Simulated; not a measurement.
# The alpha-In2Te3 ferroelectric layer monolayer under a gate

Aim: charge, voltage and capacitance of the alpha-In2Te3 ferroelectric layer monolayer in a field-effect set-up.

Method: plane-wave DFT, PBEsol-D3(BJ), built-in PAW.

### Step 1. Starting point

The cell holds 5 atoms: 3 Te and 2 In. Its edges and angles: a = 4.400 Å, b = 4.400 Å, c = 45.752 Å, α = 90.0°, β = 90.0°, γ = 120.0°. Vacuum lies along c.

### Step 2. Relaxing the slab

The starting cell is a guess, so the in-plane lattice and the atoms are relaxed first, with the slab cut off from its images along the normal.

Contents of input.yaml:

```yaml
crystal:
  lattice:
    - [4.4, 0.0, 0.0]
    - [-2.2, 3.8105117767, 0.0]
    - [0.0, 0.0, 45.7523847111]
  atoms:
    - { symbol: Te, position: [0.0, 0.0, 0.4196502569] }
    - { symbol: In, position: [0.3333333333, 0.6666666667, 0.4511199784] }
    - { symbol: Te, position: [0.3333333333, 0.6666666667, 0.5123189742] }
    - { symbol: In, position: [0.6666666667, 0.3333333333, 0.5530287628] }
    - { symbol: Te, position: [0.0, 0.0, 0.5803497431] }
  periodic: [true, true, false]
kpoints:
  mp_grid: { grid: [12, 12, 1] }
hamiltonian:
  xc: pbesol
  dispersion: d3bj
scf:
  occupations: { method: fermi_dirac, width: 0.05 }
  convergence: { dr2_threshold: 1.0e-09 }
relax:
  f_tol: 0.004
  max_steps: 90
  cell: {}
output:
  write_potential: true
  write_density: true
  volumetric_format: npy
```

Run with:

```
> dft run input.yaml --threads 4 --pin off --max-ram 12288MiB --backend cpu --events-out ev --progress --plain --runs-dir out
```

Numbers of over 12 decimals in the logs are rounded to 6 here.

What it wrote:

```text
Warning: relax.cell: scf.convergence.dr2_threshold = 1e-9 eV is looser than the 1.66054889835e-10 eV advised for a relaxation that steers and ends on the stress (1e-10 eV for each atom of the cell: 5, times the square of relax.cell.stress_2d_tol = 0.05 N/m over 17.4 Å (the atoms' height at the walk's start and 5 Å past either face), 2.881e-2 GPa, over a crystal's default 0.05). What an SCF threshold leaves in a stress goes as its square root, and in the free energy as the threshold itself, and one threshold admits the most on a small cell: [figures from the program's tests cut] Set scf.convergence.dr2_threshold to 1.66054889835e-10 eV or tighter. [rest of the remark cut]
Engine: dft, aarch64-unknown-linux-gnu
Pseudopotentials: kind: paw
Pseudopotential: Te, paw, valence charge 16, recommended cutoff 420 eV (normal), Te.paw
Pseudopotential: In, paw, valence charge 13, recommended cutoff 420 eV (normal), In.paw
Functional definition: PBEsol
  exchange = pbesol_x
  correlation = pbesol_c
Crystal: 5 atoms, lattice volume = 767.096 Å³
Basis set: ecut = 420 eV, 15135 PW (Γ), exchange–correlation on 60×60×640 points (8 copies of the dense FFT grid, shifted against one another)
Bands: 45, of which v1, the nominal top of the filled ones, is band 37 counted from 1 (36 counted from 0)
Symmetry: 6 space group operations
Space group: P3m1 (ITA 156), of the structure as read, at distance tolerance 9.2e-5 Å
k-points: 19 of 144 (time reversal used)
Non-local potential: Te, projectors of the file, l = 0: 2, l = 1: 2, l = 2: 2, l = 3: 2
Non-local potential: In, projectors of the file, l = 0: 2, l = 1: 2, l = 2: 2, l = 3: 2
PAW form: soft (Blöchl's): semilocal exchange-correlation on the pseudo side does not see the compensation charge
PAW frozen core: Te, regenerated for the run's functional, and the local potential with it (the file was generated under x = pbe(κ = 0.804, μ = 0.219515), c = pbe(β = 0.066725))
PAW frozen core: In, regenerated for the run's functional, and the local potential with it (the file was generated under x = pbe(κ = 0.804, μ = 0.219515), c = pbe(β = 0.066725))
PAW one-centre angular grid: Te, 590 points (default); XC on 64 Gauss nodes
PAW one-centre angular grid: In, 590 points (default); XC on 64 Gauss nodes
Initial density: superposition of atomic densities (neutral atoms: chi_scale 0, normalization atom), corrected by the library's trained network
Initial wavefunctions: pseudopotential atomic-orbital guess
Functional: x = pbesol(κ = 0.804, μ = 0.123457), c = pbesol(β = 0.046)
SCF iter   1: F=—  HF=-31757.523300 eV  |F-HF|=—  |Δ(HF+E_count)|=         —  Δρ=1.45e-3  dr2=8.55e-2  ethr=1.77e-3  ⟨swp⟩=13.3  Hψ=5021  notcnv=0  defer=26
preconditioner: auto → Resta (q_TF=auto, 1.848 Å⁻¹)  ε∞=1.5  [insulator: Δε(μ)=0.708 eV  Ē_g=12.649 eV  σ=0.050 eV  W_gap=1.00  n_scr=104 (ndim 8)  ℏωp=8.9 eV  f_vac=0.752  D(μ)=0.00/eV (n_scr^D=0)  ε∞_Penn≈1.5  vacuum switching on, ρ_ref=1.2e-2 e/Å³]
SCF iter   2: F=—  HF=-31757.557550 eV  |F-HF|=—  |Δ(HF+E_count)|=   3.43e-2  Δρ=1.77e-3  dr2=6.92e-1  ethr=1.16e-4  ⟨swp⟩=5.1  Hψ=1848  notcnv=0  defer=37
SCF iter   3: F=—  HF=-31757.514810 eV  |F-HF|=—  |Δ(HF+E_count)|=   4.27e-2  Δρ=7.17e-4  dr2=9.33e-2  ethr=1.16e-4  ⟨swp⟩=5.0  Hψ=1662  notcnv=0  defer=40
SCF iter   4: F=—  HF=-31757.508054 eV  |F-HF|=—  |Δ(HF+E_count)|=   6.76e-3  Δρ=3.46e-4  dr2=2.98e-3  ethr=1.16e-4  ⟨swp⟩=2.9  Hψ=1055  notcnv=0  defer=39
SCF iter   5: F=—  HF=-31757.508089 eV  |F-HF|=—  |Δ(HF+E_count)|=   3.46e-5  Δρ=1.45e-4  dr2=1.72e-4  ethr=4.02e-6  ⟨swp⟩=2.9  Hψ=1374  notcnv=0  defer=39
SCF iter   6: F=—  HF=-31757.508127 eV  |F-HF|=—  |Δ(HF+E_count)|=   3.82e-5  Δρ=5.87e-5  dr2=3.15e-5  ethr=2.33e-7  ⟨swp⟩=3.6  Hψ=1818  notcnv=0  defer=39
SCF iter   7: F=—  HF=-31757.508147 eV  |F-HF|=—  |Δ(HF+E_count)|=   2.03e-5  Δρ=2.25e-5  dr2=7.21e-6  ethr=4.25e-8  ⟨swp⟩=2.9  Hψ=1600  notcnv=0  defer=39
SCF iter   8: F=—  HF=-31757.508141 eV  |F-HF|=—  |Δ(HF+E_count)|=   6.86e-6  Δρ=5.47e-6  dr2=6.95e-7  ethr=9.74e-9  ⟨swp⟩=2.7  Hψ=1522  notcnv=0  defer=39
SCF iter   9: F=—  HF=-31757.508244 eV  |F-HF|=—  |Δ(HF+E_count)|=   1.04e-4  Δρ=2.10e-6  dr2=4.55e-8  ethr=9.39e-10  ⟨swp⟩=3.4  Hψ=1689  notcnv=0  defer=39
SCF iter  10: F=—  HF=-31757.508244 eV  |F-HF|=—  |Δ(HF+E_count)|=   5.25e-8  Δρ=6.83e-7  dr2=5.36e-9  ethr=6.15e-11  ⟨swp⟩=2.6  Hψ=1590  notcnv=0  defer=39
SCF iter  11: F=-31757.508244 eV  HF=-31757.508244 eV  |F-HF|=1.08e-9  |Δ(HF+E_count)|=   6.94e-9  Δρ=1.59e-7  dr2=2.10e-10  ethr=1.35e-12  ⟨swp⟩=11.4  Hψ=6015  notcnv=0
SCF 1 converged in 11 iterations: F = -31757.508244 eV  dr2 = 2.10e-10
  greatest PAW one-centre occupation: 0.998 electrons in one spin orbital (limit 2), on the Te atom at site 2 (counted from 0), in its partial waves of l = 2
relax step   1: F+E_penalty+E_count = -31757.50824417 eV  Δ(F+E_penalty+E_count) = +0.000e0 eV  max|allowed force component| = 1.111e0 eV/Å  Δτ_max = 0.0000 Å  P = -2.608 N/m  Ω = 767.096 Å³  fix = [c, alpha, beta]  reactions: c -0.000 N/m  (11 SCF iters, accepted)
Crystal: 5 atoms, lattice volume = 750.227 Å³
Basis set: ecut = 420 eV, 14763 PW (Γ), exchange–correlation on 60×60×640 points (8 copies of the dense FFT grid, shifted against one another)
Initial density: handed on by an earlier stage of this run
Initial wavefunctions: those handed on with the density
iter 1 solved again at ethr=8.19e-4 eV; its pass at ethr=3.10e-3 eV (dr2=6.06e-1 eV) is discarded
SCF iter   1: F=—  HF=-31757.760514 eV  |F-HF|=—  |Δ(HF+E_count)|=         —  Δρ=3.41e-3  dr2=6.07e-1  ethr=8.19e-4  ⟨swp⟩=2.7  Hψ=4985  notcnv=0
preconditioner: auto → Resta (q_TF=auto, 1.855 Å⁻¹)  ε∞=1.5  [insulator: Δε(μ)=0.719 eV  Ē_g=12.786 eV  σ=0.050 eV  W_gap=1.00  n_scr=92 (ndim 8)  ℏωp=9.0 eV  f_vac=0.754  D(μ)=0.00/eV (n_scr^D=0)  ε∞_Penn≈1.5  vacuum switching on, ρ_ref=1.2e-2 e/Å³]
SCF iter   2: F=—  HF=-31758.483897 eV  |F-HF|=—  |Δ(HF+E_count)|=   7.23e-1  Δρ=9.21e-3  dr2=3.07e1  ethr=8.19e-4  ⟨swp⟩=5.7  Hψ=2585  notcnv=0  defer=43  recentre
preconditioner: auto → LDOS  [metal: Δε(μ)=0.035 eV  Ē_g=12.488 eV  σ=0.050 eV  W_gap=0.17  n_scr=92 (ndim 8)  ℏωp=9.0 eV  f_vac=0.754  D(μ)=4.18/eV (n_scr^D=14)  β→1.0]
SCF iter   3: F=—  HF=-31757.737956 eV  |F-HF|=—  |Δ(HF+E_count)|=   7.46e-1  Δρ=2.75e-3  dr2=4.38e-1  ethr=8.19e-4  ⟨swp⟩=5.7  Hψ=1707  notcnv=0  defer=35
SCF iter   4: F=—  HF=-31757.706834 eV  |F-HF|=—  |Δ(HF+E_count)|=   3.11e-2  Δρ=2.22e-3  dr2=1.18e-1  ethr=5.92e-4  ⟨swp⟩=3.4  Hψ=1319  notcnv=0  defer=46
[...]
SCF iter   9: F=—  HF=-31757.759807 eV  |F-HF|=—  |Δ(HF+E_count)|=   5.90e-8  Δρ=1.75e-6  dr2=2.51e-8  ethr=1.71e-10  ⟨swp⟩=3.3  Hψ=1572  notcnv=0  defer=40
SCF iter  10: F=—  HF=-31757.759807 eV  |F-HF|=—  |Δ(HF+E_count)|=   1.90e-9  Δρ=5.68e-7  dr2=3.16e-9  ethr=3.40e-11  ⟨swp⟩=2.3  Hψ=1510  notcnv=0  defer=40
SCF iter  11: F=-31757.759807 eV  HF=-31757.759807 eV  |F-HF|=1.42e-10  |Δ(HF+E_count)|=  9.02e-10  Δρ=1.48e-7  dr2=3.16e-10  ethr=1.35e-12  ⟨swp⟩=11.5  Hψ=5929  notcnv=0
SCF 3 converged in 11 iterations: F = -31757.759807 eV  dr2 = 3.16e-10
relax step   3: F+E_penalty+E_count = -31757.75980747 eV  Δ(F+E_penalty+E_count) = -7.354e-2 eV  max|allowed force component| = 1.567e-1 eV/Å  Δτ_max = 0.0704 Å  P = -1.034 N/m  Ω = 734.839 Å³  energy of the carried Pulay correction = +1.365e-3 eV  fix = [c, alpha, beta]  reactions: c -0.000 N/m  (11 SCF iters, accepted)
[...]
relax step   4: F+E_penalty+E_count = -31757.77486348 eV  Δ(F+E_penalty+E_count) = -1.506e-2 eV  max|allowed force component| = 9.564e-2 eV/Å  Δτ_max = 0.0574 Å  P = -0.139 N/m  Ω = 716.373 Å³  energy of the carried Pulay correction = +2.193e-3 eV  fix = [c, alpha, beta]  reactions: c -0.000 N/m  (11 SCF iters, accepted)
[...]
relax step   5: F+E_penalty+E_count = -31757.77601264 eV  Δ(F+E_penalty+E_count) = -1.149e-3 eV  max|allowed force component| = 3.756e-2 eV/Å  Δτ_max = 0.0195 Å  P = -0.015 N/m  Ω = 715.986 Å³  energy of the carried Pulay correction = +2.210e-3 eV  fix = [c, alpha, beta]  reactions: c -0.000 N/m  (9 SCF iters, accepted)
[...]
relax step   6: F+E_penalty+E_count = -31757.77609320 eV  Δ(F+E_penalty+E_count) = -8.056e-5 eV  max|allowed force component| = 2.754e-3 eV/Å  Δτ_max = 0.0020 Å  P = -0.001 N/m  Ω = 715.966 Å³  energy of the carried Pulay correction = +2.211e-3 eV  fix = [c, alpha, beta]  reactions: c -0.000 N/m  (8 SCF iters, accepted)
Initial wavefunctions: pseudopotential atomic-orbital guess (no wavefunctions were taken with the density)
iter 1 solved again at ethr=1.72e-6 eV; its pass at ethr=3.10e-3 eV (dr2=1.28e-3 eV) is discarded
SCF iter   1: F=—  HF=-31757.774164 eV  |F-HF|=—  |Δ(HF+E_count)|=         —  Δρ=4.19e-5  dr2=2.24e-6  ethr=1.72e-6  ⟨swp⟩=4.8  Hψ=8074  notcnv=0
eigensolver tolerance schedule: the retry pair's looser diagonalisation over-reported the residual by 569.04 of it (diagonalisation noise at 0.46 of the residual, at the tolerance the schedule requests for it); recorded, not acted on — ethr = c·dr2/N_el stays at c = 1.0e-1
preconditioner: auto → Resta (q_TF=auto, 1.869 Å⁻¹)  ε∞=1.5  [insulator: Δε(μ)=0.696 eV  Ē_g=12.869 eV  σ=0.050 eV  W_gap=1.00  n_scr=92 (ndim 8)  ℏωp=9.2 eV  f_vac=0.753  D(μ)=0.00/eV (n_scr^D=0)  ε∞_Penn≈1.5  vacuum switching on, ρ_ref=1.2e-2 e/Å³]
SCF iter   2: F=—  HF=-31757.774012 eV  |F-HF|=—  |Δ(HF+E_count)|=   1.52e-4  Δρ=1.94e-5  dr2=5.91e-7  ethr=3.02e-9  ⟨swp⟩=4.3  Hψ=2384  notcnv=0
SCF iter   3: F=—  HF=-31757.774012 eV  |F-HF|=—  |Δ(HF+E_count)|=   5.37e-7  Δρ=6.37e-6  dr2=1.95e-6  ethr=7.99e-10  ⟨swp⟩=3.1  Hψ=1607  notcnv=0
SCF iter   4: F=—  HF=-31757.774012 eV  |F-HF|=—  |Δ(HF+E_count)|=   1.63e-7  Δρ=5.22e-6  dr2=4.05e-6  ethr=7.99e-10  ⟨swp⟩=2.2  Hψ=1152  notcnv=0
SCF iter   5: F=—  HF=-31757.774012 eV  |F-HF|=—  |Δ(HF+E_count)|=   2.62e-7  Δρ=1.46e-6  dr2=9.42e-8  ethr=7.99e-10  ⟨swp⟩=2.3  Hψ=976  notcnv=0
SCF iter   6: F=—  HF=-31757.774012 eV  |F-HF|=—  |Δ(HF+E_count)|=   8.53e-9  Δρ=5.79e-7  dr2=2.67e-9  ethr=1.27e-10  ⟨swp⟩=2.1  Hψ=1280  notcnv=0
SCF iter   7: F=-31757.774012 eV  HF=-31757.774012 eV  |F-HF|=3.13e-10  |Δ(HF+E_count)|=  8.00e-10  Δρ=2.83e-7  dr2=9.36e-10  ethr=1.35e-12  ⟨swp⟩=15.4  Hψ=6470  notcnv=0
SCF 7 converged in 7 iterations: F = -31757.774012 eV  dr2 = 9.36e-10
relax step   7: F+E_penalty+E_count = -31757.77401217 eV  Δ(F+E_penalty+E_count) = +2.081e-3 eV  max|allowed force component| = 2.683e-3 eV/Å  Δτ_max = 0.0000 Å  P = -0.007 N/m  Ω = 715.966 Å³  fix = [c, alpha, beta]  reactions: c -0.000 N/m  stress off target by 7.32e-3 N/m on what of the cell is left free  SCF on the basis re-selected at this cell (its energy is not comparable with the rows above)  (7 SCF iters)
basis re-selected at this cell: Δ(F+E_penalty+E_count) = +2.081e-3 eV, ΔP = -0.006 N/m vs the last step (what re-selecting the basis moved, of the pressure what is left beyond the Pulay correction that the steps carried, after the strain that the cell walked since its last selection, with what the two solves' SCF thresholds leave and, on support functions, any second-order correction that the steps lacked; it is no m [...]
WARN: The output density's exchange-correlation potential varies sharply where the density is thin. Do not read a vacuum level from v_tot or v_xc, or from such a field of the output density. On a cell that repeats whose density bears no net charge and no dipole along the vacuum's axis use v_es (v_loc + v_h of the components); under efield.dipole_correction with no amplitude use v_es + v_field, which holds any externa [...]
SCF converged after 7 iterations
Free energy (F): -31757.774012 eV
Harris-Foulkes:  -31757.774012 eV  (|F-HF|=3.13e-10)
Internal energy: -31757.773924 eV  (E = F + TS)
E sigma→0 (E₀):  -31757.773968 eV
Entropy (-TS):   -0.000088 eV (-0.018 meV/atom)
Fermi energy:    -4.586423 eV
--- Per-component energies (eV) ---
  E_band       = -1861.834881
  E_kinetic    = 1030.563044
  E_local      = -266862.053859  (includes V_loc(G=0)·N_el)
  E_nonlocal   = -185.110198
  E_hartree    = 133208.162332
  E_xc         = -796.353736
  E_vxc        = -511.405259  (∫ρ·V_xc dr)
  E_paw        = -21924.641131  (= ΣΔE_a)
  E_vpaw       = -1750.157278  (= ΣTr[D̂ρ^β])
  E_aug_tail   = -0.000487  (compensation charges beyond the density's cutoff)
  E_ewald      = 123771.449928
  E_disp       = -1.386068  (pairwise vdW)
  E_core_change = 1.596251  (= ΣΔE_core)
  E_smearing   = -0.000088  (= −TS)
  E_closure    = -0.000000  (closes the sum)
  Σ components = -31757.774012   (vs F -31757.774012, Δ=0.00e0)
--- Forces (eV/Å), atoms counted from 1 ---
  atom   1  Te     0.00000000    -0.00000000     0.00068477
  atom   2  In     0.00000000     0.00000000    -0.00268213
  atom   3  Te    -0.00000000    -0.00000000     0.00264064
  atom   4  In    -0.00000000     0.00000000    -0.00253063
  atom   5  Te     0.00000000     0.00000000     0.00189282
  max |Σ_I F_I| component: 5.47e-6 eV/Å
--- 2D stress c σ (N/m, compression-positive) ---
       -0.007319      -0.000000      -0.000000
       -0.000000      -0.007319       0.000000
       -0.000000       0.000000      -0.000000
  P = ½ c Tr σ = -0.0073 N/m
--- Band table (eV; the first three rows and the last of 19) ---
  k-point 0: bands = [... 33 lower, -5.3573, -5.3573, -5.0690, -5.0690, -4.1900, -3.3143, -2.0322, -1.3645, ... 4 higher]
  k-point 1: bands = [... 33 lower, -5.8639, -5.5805, -5.3493, -4.9815, -3.8265, -2.9635, -1.7785, -1.6027, ... 4 higher]
  k-point 2: bands = [... 33 lower, -6.2440, -5.9573, -5.8619, -4.9550, -3.4978, -2.8000, -2.0813, -1.2512, ... 4 higher]
  k-point 18: bands = [... 33 lower, -7.5981, -7.2243, -6.7891, -5.5628, -3.5808, -3.3183, -1.8573, -1.0460, ... 4 higher]
  the weakly bound empty levels are not read free of the cell's end (no_gap_told)
--- Relaxed structure (6 steps of the walk, 6 accepted, 1 SCFs on fresh bases) ---
  F+E_penalty+E_count = -31757.77401217 eV   max|allowed force component| = 2.683e-3 eV/Å   (the final SCF, on the basis selected at the relaxed cell)
  cell:  # Å, volume = 715.9663 Å³
    - [4.250834, 0, 0]
    - [-2.125417, 3.681330, 0]
    - [0, 0, 45.7523847111]
  atoms:
    - { symbol: Te, position: [-1.3105489433762129e-17, -3.330669073907782e-17, 0.421856] }
    - { symbol: In, position: [0.333333, 0.666667, 0.452033] }
    - { symbol: Te, position: [0.333333, 0.666667, 0.511070] }
    - { symbol: In, position: [0.666667, 0.333333, 0.549587] }
    - { symbol: Te, position: [-1.3592931248152061e-17, -3.330669073907782e-17, 0.581922] }
```

It took 2.3 min on 4 threads of Arm Neoverse V1, shared host; peak memory 1.4 GiB.

The steps of the relaxation:

| step | energy less that of the first step (eV) | largest force component (eV/Å) | volume (Å³) |
| --- | --- | --- | --- |
| 1 | 0.0000 | 1.1115 | 767.10 |
| 2 | -0.1780 | 0.6557 | 750.23 |
| 3 | -0.2516 | 0.1567 | 734.84 |
| 4 | -0.2666 | 0.0956 | 716.37 |
| 5 | -0.2678 | 0.0376 | 715.99 |
| 6 | -0.2678 | 0.0028 | 715.97 |
| 7* | -0.2658 | 0.0027 | 715.97 |

Relaxation steps marked * repeat the geometry before them on a plane-wave basis chosen anew for their cell, so energy and pressure can jump there.

Forces are held to the 6 operations that the run works with; a distortion that breaks them can't arise in this run.

| cell as run | before | after | change |
| --- | --- | --- | --- |
| a (Å) | 4.400 | 4.251 | -3.4 % |
| b (Å) | 4.400 | 4.251 | -3.4 % |

The atoms that moved most (Å, along periodic axes as changes of fractional coordinates times the final cell, across vacuum about the mean position):

| atom | dx | dy | dz | length |
| --- | --- | --- | --- | --- |
| In4 | 0.000 | 0.000 | -0.157 | 0.157 |
| Te1 | 0.000 | 0.000 | 0.101 | 0.101 |
| Te5 | 0.000 | 0.000 | 0.072 | 0.072 |
| Te3 | 0.000 | 0.000 | -0.057 | 0.057 |
| In2 | 0.000 | 0.000 | 0.042 | 0.042 |

The relaxed structure:

```xyz
5
Lattice="4.2508 0.0000 0.0000 -2.1254 3.6813 0.0000 0.0000 0.0000 45.7524" Properties=species:S:1:pos:R:3
Te    0.0000    0.0000   19.3009
In    0.0000    2.4542   20.6816
Te    0.0000    2.4542   23.3827
In    2.1254    1.2271   25.1449
Te    0.0000    0.0000   26.6243
```

The lattice constant a goes from 4.400 to 4.251 Å.

(Continued in part 2 of 4.)

[Logs are printed without paths, hosts, clocks, repeated set-up lines and the standing remarks that a program may print on its own settings, such as how far it seeks lower states.]

[Hosts, paths, dates, database ids (printed as entryN), source tags and the programs' standing remarks are cut or masked in the printed files.]

[Maps of the electrostatic potential energy from the program leave out the sawtooth potential of an applied field or a dipole correction, so their vacuum need not be flat; planar profiles and work functions include it.]
